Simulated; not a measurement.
**Barriers and T(E) in SiC/WS2/NbC**

Aim: where the metal's Fermi level sits in the semiconductor's gap in SiC/WS2/NbC, and what the stack passes. The semiconductor is SiC zinc blende(111), undoped, with its far face capped by hydrogen, and the metal is NbC rock salt(111), with WS2 3R layers between them (two layers in the relaxed core). After relaxation the nearest pair at the metal is C–S at 2.94 Å, at a slant, too long for a bond. The common net has a side of 3.097 Å, which strains the semiconductor by +0.0 %, the layer between by -2.3 % and the metal by -2.7 %, against typed lattice constants near PBE's. The first steps treat the bulk crystals alone.

Program: an electronic-structure code. Level of theory: PBE+D3(BJ) DFT, plane waves, PAW files, in the first sound run; inputs show where later runs differ. Results are calculated unless marked as measured.

## (1) The starting structure

The structure is cubic, space group F-43m (No. 216). Conventional cell: a = 4.380 Å, b = 4.380 Å, c = 4.380 Å, α = 90.00°, β = 90.00°, γ = 90.00°. Nearest to Si lie 4 C at 1.90 Å. C has 4 Si at 1.90 Å nearest. Farther neighbours are not listed.

## (2) Layer spacing of the electrode, electrode SiC zinc blende(111)

The electrode is held to the junction's net and relaxed along the normal; its spacing is used for the ideal lead layers.

input.yaml reads:

```yaml
crystal:
  lattice:
    - [3.097, 0.0, 0.0]
    - [-1.5485, 2.6820806755, 0.0]
    - [0.0, 0.0, 7.5866014998]
  atoms:
    - { symbol: Si, position: [0.0, 0.0, 0.0] }
    - { symbol: C, position: [0.0, 0.0, 0.25] }
    - { symbol: Si, position: [0.3333333333, 0.6666666667, 0.3333333333] }
    - { symbol: C, position: [0.3333333333, 0.6666666667, 0.5833333333] }
    - { symbol: Si, position: [0.6666666667, 0.3333333333, 0.6666666667] }
    - { symbol: C, position: [0.6666666667, 0.3333333333, 0.9166666667] }
kpoints:
  mp_grid: { grid: [12, 12, 4] }
scf:
  occupations: { method: fermi_dirac, width: 0.1 }
  max_iter: 150
hamiltonian:
  xc: pbe
  dispersion: d3bj
relax:
  f_tol: 0.01
  max_steps: 40
  cell: { fix: [a, b, angles] }
```

Run with:

```
$ dft run input.yaml --threads 4 --pin off --max-ram 16384MiB --backend cpu --events-out ev --progress --plain --runs-dir out
```

Numbers of over 12 decimals in the logs are rounded to 6 here.

What it wrote:

```text
Engine: dft, x86_64-unknown-linux-gnu
Pseudopotentials: kind: paw
Pseudopotential: Si, paw, valence charge 4, recommended cutoff 420 eV (normal), Si.paw
Pseudopotential: C, paw, valence charge 4, recommended cutoff 420 eV (normal), C.paw
Functional definition: PBE
  parameter kappa = 0.804
  parameter beta = 0.066725
  exchange = pbe_x(kappa = kappa, mu = beta*pi^2/3)
  correlation = pbe_c(beta = beta)
Crystal: 6 atoms, lattice volume = 63.017 Å³
Basis set: ecut = 420 eV, 1225 PW (Γ), exchange–correlation on 48×48×108 points (8 copies of the dense FFT grid, shifted against one another)
Bands: 18, of which v1, the nominal top of the filled ones, is band 12 counted from 1 (11 counted from 0)
Symmetry: 18 space group operations
Space group: R3m (ITA 160), of the structure as read, at distance tolerance 4.0e-5 Å
k-points: 69 of 576 (time reversal used)
Non-local potential: Si, projectors of the file, l = 0: 2, l = 1: 2, l = 2: 2
Non-local potential: C, projectors of the file, l = 0: 2, l = 1: 2, l = 2: 1
PAW form: soft (Blöchl's): semilocal exchange-correlation on the pseudo side does not see the compensation charge
PAW one-centre angular grid: Si, 110 points (default); XC on 64 Gauss nodes
PAW one-centre angular grid: C, 110 points (default); XC on 64 Gauss nodes
Initial density: superposition of atomic densities (neutral atoms: chi_scale 0, normalization atom), corrected by the library's trained network
Initial wavefunctions: pseudopotential atomic-orbital guess
Functional: x = pbe(κ = 0.804, μ = 0.219515), c = pbe(β = 0.066725)
SCF iter   1: F=—  HF=-2663.260620 eV  |F-HF|=—  |Δ(HF+E_count)|=         —  Δρ=2.38e-3  dr2=3.80e-3  ethr=1.77e-3  ⟨swp⟩=5.7  Hψ=7146  notcnv=0
preconditioner: auto → none  [insulator: Δε(μ)=1.348 eV  Ē_g=11.854 eV  σ=0.100 eV  W_gap=1.00  n_scr=4 (ndim 8)  ℏωp=22.9 eV  f_vac=0.000  D(μ)=0.00/eV (n_scr^D=0)  ε∞_Penn≈4.7]
SCF iter   2: F=—  HF=-2663.260552 eV  |F-HF|=—  |Δ(HF+E_count)|=   6.75e-5  Δρ=5.54e-4  dr2=5.85e-5  ethr=1.58e-5  ⟨swp⟩=2.3  Hψ=2588  notcnv=0
SCF iter   3: F=—  HF=-2663.260716 eV  |F-HF|=—  |Δ(HF+E_count)|=   1.64e-4  Δρ=2.58e-4  dr2=1.20e-5  ethr=2.44e-7  ⟨swp⟩=2.8  Hψ=1980  notcnv=0
iter 4 did not close the SCF: its close was put off for the readings that it lacked (scf_convergence_deferred on its scf_iter line)
SCF iter   4: F=-2663.260763 eV  HF=-2663.260762 eV  |F-HF|=1.88e-7  |Δ(HF+E_count)|=   4.61e-5  Δρ=1.36e-5  dr2=5.17e-8  ethr=5.01e-8  ⟨swp⟩=2.0  Hψ=1946  notcnv=0
iter 5 did not close the SCF: its close was put off for the readings that it lacked (scf_convergence_deferred on its scf_iter line)
SCF iter   5: F=-2663.260763 eV  HF=-2663.260763 eV  |F-HF|=7.41e-10  |Δ(HF+E_count)|=   2.12e-7  Δρ=1.49e-6  dr2=9.24e-10  ethr=2.16e-10  ⟨swp⟩=2.0  Hψ=1968  notcnv=0
SCF iter   6: F=-2663.260763 eV  HF=-2663.260763 eV  |F-HF|=2.82e-11  |Δ(HF+E_count)|=  8.76e-10  Δρ=2.40e-7  dr2=2.15e-11  ethr=3.85e-12  ⟨swp⟩=1.4  Hψ=3466  notcnv=0
SCF 1 converged in 6 iterations: F = -2663.260763 eV  dr2 = 2.15e-11
  greatest PAW one-centre occupation: 0.643 electrons in one spin orbital (limit 2), on the C atom at site 5 (counted from 0), in its partial waves of l = 0
relax step   1: F+E_penalty+E_count = -2663.26076253 eV  Δ(F+E_penalty+E_count) = +0.000e0 eV  max|allowed force component| = 5.993e-4 eV/Å  Δτ_max = 0.0000 Å  P = -4.555 GPa  Ω = 63.017 Å³  fix = [a, b, alpha, beta, gamma]  reactions: a -4.542, b -4.542 GPa  (6 SCF iters, dr2 threshold 1.00e-7 eV, accepted)
Crystal: 6 atoms, lattice volume = 62.565 Å³
Basis set: ecut = 420 eV, 1213 PW (Γ), exchange–correlation on 48×48×108 points (8 copies of the dense FFT grid, shifted against one another)
Initial density: handed on by an earlier stage of this run
Initial wavefunctions: those handed on with the density
iter 1 solved again at ethr=1.15e-5 eV; its pass at ethr=3.10e-3 eV (dr2=2.77e-3 eV) is discarded
SCF iter   1: F=—  HF=-2663.269685 eV  |F-HF|=—  |Δ(HF+E_count)|=         —  Δρ=2.01e-3  dr2=2.86e-3  ethr=1.15e-5  ⟨swp⟩=2.8  Hψ=7187  notcnv=0
preconditioner: auto → none  [insulator: Δε(μ)=1.332 eV  Ē_g=11.925 eV  σ=0.100 eV  W_gap=1.00  n_scr=4 (ndim 8)  ℏωp=23.0 eV  f_vac=0.000  D(μ)=0.00/eV (n_scr^D=0)  ε∞_Penn≈4.7]
SCF iter   2: F=—  HF=-2663.268825 eV  |F-HF|=—  |Δ(HF+E_count)|=   8.60e-4  Δρ=4.85e-4  dr2=1.13e-4  ethr=1.15e-5  ⟨swp⟩=2.1  Hψ=1886  notcnv=0
SCF iter   3: F=—  HF=-2663.268824 eV  |F-HF|=—  |Δ(HF+E_count)|=   1.59e-6  Δρ=1.54e-4  dr2=7.55e-6  ethr=4.73e-7  ⟨swp⟩=2.2  Hψ=2070  notcnv=0
iter 4 did not close the SCF: its close was put off for the readings that it lacked (scf_convergence_deferred on its scf_iter line)
SCF iter   4: F=-2663.268825 eV  HF=-2663.268825 eV  |F-HF|=1.08e-7  |Δ(HF+E_count)|=   1.43e-6  Δρ=2.11e-5  dr2=1.06e-7  ethr=3.15e-8  ⟨swp⟩=2.0  Hψ=2070  notcnv=0
iter 5 did not close the SCF: its close was put off for the readings that it lacked (scf_convergence_deferred on its scf_iter line)
SCF iter   5: F=-2663.268825 eV  HF=-2663.268825 eV  |F-HF|=1.18e-9  |Δ(HF+E_count)|=   1.19e-7  Δρ=1.90e-6  dr2=1.08e-9  ethr=4.43e-10  ⟨swp⟩=2.5  Hψ=2038  notcnv=0
SCF iter   6: F=-2663.268825 eV  HF=-2663.268825 eV  |F-HF|=1.32e-11  |Δ(HF+E_count)|=   1.38e-9  Δρ=1.92e-7  dr2=9.18e-12  ethr=4.48e-12  ⟨swp⟩=1.0  Hψ=3506  notcnv=0
SCF 2 converged in 6 iterations: F = -2663.268825 eV  dr2 = 9.18e-12
  greatest PAW one-centre occupation: 0.644 electrons in one spin orbital (limit 2), on the C atom at site 5 (counted from 0), in its partial waves of l = 0
relax step   2: F+E_penalty+E_count = -2663.26882530 eV  Δ(F+E_penalty+E_count) = -8.063e-3 eV  max|allowed force component| = 5.768e-2 eV/Å  Δτ_max = 0.0033 Å  P = -3.047 GPa  Ω = 62.565 Å³  energy of the carried Pulay correction = +8.085e-4 eV  fix = [a, b, alpha, beta, gamma]  reactions: a -4.094, b -4.094 GPa  (6 SCF iters, dr2 threshold 6.00e-7 eV, accepted)
Crystal: 6 atoms, lattice volume = 62.492 Å³
iter 1 solved again at ethr=3.71e-7 eV; its pass at ethr=3.10e-3 eV (dr2=8.91e-5 eV) is discarded
SCF iter   1: F=—  HF=-2663.269323 eV  |F-HF|=—  |Δ(HF+E_count)|=         —  Δρ=3.84e-4  dr2=9.75e-5  ethr=3.71e-7  ⟨swp⟩=2.8  Hψ=6920  notcnv=0
preconditioner: auto → none  [insulator: Δε(μ)=1.306 eV  Ē_g=11.926 eV  σ=0.100 eV  W_gap=1.00  n_scr=4 (ndim 8)  ℏωp=23.0 eV  f_vac=0.000  D(μ)=0.00/eV (n_scr^D=0)  ε∞_Penn≈4.7]
SCF iter   2: F=—  HF=-2663.269301 eV  |F-HF|=—  |Δ(HF+E_count)|=   2.19e-5  Δρ=9.94e-5  dr2=4.61e-6  ethr=3.71e-7  ⟨swp⟩=2.1  Hψ=1891  notcnv=0
iter 3 did not close the SCF: its close was put off for the readings that it lacked (scf_convergence_deferred on its scf_iter line)
SCF iter   3: F=-2663.269300 eV  HF=-2663.269300 eV  |F-HF|=9.92e-9  |Δ(HF+E_count)|=   1.41e-6  Δρ=2.48e-5  dr2=1.96e-7  ethr=1.92e-8  ⟨swp⟩=2.7  Hψ=2085  notcnv=0
iter 4 did not close the SCF: its close was put off for the readings that it lacked (scf_convergence_deferred on its scf_iter line)
SCF iter   4: F=-2663.269300 eV  HF=-2663.269300 eV  |F-HF|=3.39e-9  |Δ(HF+E_count)|=   3.66e-9  Δρ=4.71e-6  dr2=5.79e-9  ethr=8.15e-10  ⟨swp⟩=2.1  Hψ=2074  notcnv=0
iter 5 did not close the SCF: its close was put off for the readings that it lacked (scf_convergence_deferred on its scf_iter line)
SCF iter   5: F=-2663.269300 eV  HF=-2663.269300 eV  |F-HF|=1.11e-10  |Δ(HF+E_count)|=   3.74e-9  Δρ=5.50e-7  dr2=9.88e-11  ethr=2.41e-11  ⟨swp⟩=2.9  Hψ=2192  notcnv=0
SCF iter   6: F=-2663.269300 eV  HF=-2663.269300 eV  |F-HF|=2.27e-12  |Δ(HF+E_count)|=  1.28e-10  Δρ=8.88e-8  dr2=2.14e-12  ethr=1.00e-12  ⟨swp⟩=1.0  Hψ=3585  notcnv=0
SCF 3 converged in 6 iterations: F = -2663.269300 eV  dr2 = 2.14e-12
relax step   3: F+E_penalty+E_count = -2663.26929957 eV  Δ(F+E_penalty+E_count) = -4.743e-4 eV  max|allowed force component| = 3.655e-2 eV/Å  Δτ_max = 0.0003 Å  P = -2.797 GPa  Ω = 62.492 Å³  energy of the carried Pulay correction = +9.389e-4 eV  fix = [a, b, alpha, beta, gamma]  reactions: a -4.074, b -4.074 GPa  (6 SCF iters, dr2 threshold 6.00e-7 eV, accepted)
[...]
relax step   4: F+E_penalty+E_count = -2663.26942675 eV  Δ(F+E_penalty+E_count) = -1.272e-4 eV  max|allowed force component| = 3.364e-5 eV/Å  Δτ_max = 0.0009 Å  P = -2.755 GPa  Ω = 62.481 Å³  energy of the carried Pulay correction = +9.581e-4 eV  fix = [a, b, alpha, beta, gamma]  reactions: a -4.132, b -4.132 GPa  (6 SCF iters, dr2 threshold 1.46e-7 eV, accepted)
Initial wavefunctions: pseudopotential atomic-orbital guess (no wavefunctions were taken with the density)
iter 1 solved again at ethr=7.85e-8 eV; its pass at ethr=3.10e-3 eV (dr2=1.88e-5 eV) is discarded
SCF iter   1: F=—  HF=-2663.268558 eV  |F-HF|=—  |Δ(HF+E_count)|=         —  Δρ=4.28e-5  dr2=1.56e-7  ethr=7.85e-8  ⟨swp⟩=3.0  Hψ=10467  notcnv=0
preconditioner: auto → none  [insulator: Δε(μ)=1.310 eV  Ē_g=11.926 eV  σ=0.100 eV  W_gap=1.00  n_scr=4 (ndim 8)  ℏωp=23.0 eV  f_vac=0.000  D(μ)=0.00/eV (n_scr^D=0)  ε∞_Penn≈4.7]
SCF iter   2: F=—  HF=-2663.268567 eV  |F-HF|=—  |Δ(HF+E_count)|=   8.76e-6  Δρ=2.16e-5  dr2=3.44e-8  ethr=6.49e-10  ⟨swp⟩=2.0  Hψ=2062  notcnv=0
SCF iter   3: F=—  HF=-2663.268567 eV  |F-HF|=—  |Δ(HF+E_count)|=   1.42e-7  Δρ=3.02e-6  dr2=1.10e-9  ethr=1.43e-10  ⟨swp⟩=2.0  Hψ=2041  notcnv=0
SCF iter   4: F=—  HF=-2663.268567 eV  |F-HF|=—  |Δ(HF+E_count)|=   2.62e-9  Δρ=5.22e-7  dr2=6.34e-11  ethr=4.59e-12  ⟨swp⟩=2.2  Hψ=1993  notcnv=0
iter 5 did not close the SCF: its close was put off for the readings that it lacked (scf_convergence_deferred on its scf_iter line)
SCF iter   5: F=-2663.268567 eV  HF=-2663.268567 eV  |F-HF|=4.55e-13  |Δ(HF+E_count)|=  3.59e-11  Δρ=9.52e-8  dr2=2.09e-12  ethr=1.00e-12  ⟨swp⟩=1.0  Hψ=1242  notcnv=0
SCF iter   6: F=-2663.268567 eV  HF=-2663.268567 eV  |F-HF|=9.09e-13  |Δ(HF+E_count)|=  2.73e-12  Δρ=1.43e-8  dr2=3.92e-14  ethr=1.00e-12  ⟨swp⟩=2.3  Hψ=3641  notcnv=0
SCF 5 converged in 6 iterations: F = -2663.268567 eV  dr2 = 3.92e-14
relax step   5: F+E_penalty+E_count = -2663.26856672 eV  Δ(F+E_penalty+E_count) = +8.600e-4 eV  max|allowed force component| = 2.372e-5 eV/Å  Δτ_max = 0.0000 Å  P = -2.779 GPa  Ω = 62.481 Å³  fix = [a, b, alpha, beta, gamma]  reactions: a -4.147, b -4.147 GPa  stress off target by 4.38e-2 GPa on what of the cell is left free  SCF on the basis re-selected at this cell (its energy is not comparable with the rows above)  (6 SCF iters)
basis re-selected at this cell: Δ(F+E_penalty+E_count) = +8.600e-4 eV, ΔP = -0.024 GPa vs the last step (what re-selecting the basis moved, of the pressure what is left beyond the Pulay correction that the steps carried, after the strain that the cell walked since its last selection, with what the two solves' SCF thresholds leave and, on support functions, any second-order correction that the steps lacked; it is no m [...]
SCF converged after 6 iterations
Free energy (F): -2663.268567 eV
Harris-Foulkes:  -2663.268567 eV  (|F-HF|=9.09e-13)
Internal energy: -2663.268509 eV  (E = F + TS)
E sigma→0 (E₀):  -2663.268538 eV
Entropy (-TS):   -0.000058 eV (-0.010 meV/atom)
Fermi energy:    10.176135 eV
--- Per-component energies (eV) ---
  E_band       = 84.528992
  E_kinetic    = 406.109928
  E_local      = -314.411679  (includes V_loc(G=0)·N_el)
  E_nonlocal   = 155.304386
  E_hartree    = 96.363201
  E_xc         = -316.159897
  E_vxc        = -327.654188  (∫ρ·V_xc dr)
  E_paw        = -1836.181370  (= ΣΔE_a)
  E_vpaw       = -27.545893  (= ΣTr[D̂ρ^β])
  E_aug_tail   = 0.000035  (compensation charges beyond the density's cutoff)
  E_ewald      = -852.497801
  E_disp       = -1.795312  (pairwise vdW)
  E_smearing   = -0.000058  (= −TS)
  E_closure    = 0.000000  (closes the sum)
  Σ components = -2663.268567   (vs F -2663.268567, Δ=0.00e0)
--- Forces (eV/Å), atoms counted from 1 ---
  atom   1  Si    -0.00000000     0.00000000     0.00002386
  atom   2  C      0.00000000    -0.00000000    -0.00002359
  atom   3  Si    -0.00000000     0.00000000     0.00002386
  atom   4  C      0.00000000    -0.00000000    -0.00002359
  atom   5  Si     0.00000000     0.00000000     0.00002386
  atom   6  C      0.00000000    -0.00000000    -0.00002359
  max |Σ_I F_I| component: 8.15e-7 eV/Å
--- Stress (GPa, compression-positive) ---
       -4.146619      -0.000000      -0.000000
        0.000000      -4.146619       0.000000
       -0.000000       0.000000      -0.043770
  P = ⅓ Tr σ = -2.7790 GPa (-27.790 kbar)
--- Relaxed structure (4 steps of the walk, 4 accepted, 1 SCFs on fresh bases) ---
  F+E_penalty+E_count = -2663.26856672 eV   max|allowed force component| = 2.372e-5 eV/Å   (the final SCF, on the basis selected at the relaxed cell)
  cell:  # Å, volume = 62.4813 Å³
    - [3.097000, 0, 0]
    - [-1.548500, 2.682081, 0]
    - [0, 0, 7.522069]
  atoms:
    - { symbol: Si, position: [-1.025446315138081e-19, 0, -0.000279886] }
    - { symbol: C, position: [1.0254463151380812e-19, 0, 0.250280] }
    - { symbol: Si, position: [0.333333, 0.666667, 0.333053] }
    - { symbol: C, position: [0.333333, 0.666667, 0.583613] }
    - { symbol: Si, position: [0.666667, 0.333333, 0.666387] }
    - { symbol: C, position: [0.666667, 0.333333, 0.916947] }
```

Run time: 7.2 s. Hardware: 4 threads of Intel Xeon Platinum 8488C (Sapphire Rapids), shared host; peak memory 0.5 GiB.

The steps of the relaxation:

```tsv
step	energy less that of the first step (eV)	largest force component (eV/Å)	pressure (GPa)	volume (Å³)
1	0.0000	0.0006	-4.55	63.02
2	-0.0081	0.0577	-3.05	62.56
3	-0.0085	0.0365	-2.80	62.49
4	-0.0087	0.0000	-2.76	62.48
5*	-0.0078	0.0000	-2.78	62.48
```

Relaxation steps marked * repeat the geometry before them on a plane-wave basis chosen anew for their cell, so energy and pressure can jump there.

The run keeps the 18 symmetry operations that it works with, so distortions that break them were not tested.

```tsv
cell as run	before	after	change
a (Å)	3.097	3.097	-0.0 %
b (Å)	3.097	3.097	-0.0 %
c (Å)	7.587	7.522	-0.9 %
volume (Å³/atom)	10.50	10.41	-0.9 %
```

Final coordinates:

```xyz
6
Lattice="3.0970 0.0000 0.0000 -1.5485 2.6821 0.0000 0.0000 0.0000 7.5221" Properties=species:S:1:pos:R:3 pbc="T T T"
Si    0.0000    0.0000   -0.0021
C     0.0000    0.0000    1.8826
Si    0.0000    1.7881    2.5053
C     0.0000    1.7881    4.3900
Si    1.5485    0.8940    5.0126
C     1.5485    0.8940    6.8973
```

Numbers from this step:

```yaml
free_energy: -2663.2686 eV
fermi_energy: 10.18 eV
pressure: -2.779 GPa
```

The relaxation ends with a largest force component of 2.4e-5 eV/Å.

(Part 1 of 4 ends here.)

[Logs are printed without paths, hosts, clocks, repeated set-up lines and the standing remarks that a program may print on its own settings, such as how far it seeks lower states.]

[Hosts, paths, dates, database ids (printed as entryN), source tags and the programs' standing remarks are cut or masked in the printed files.]
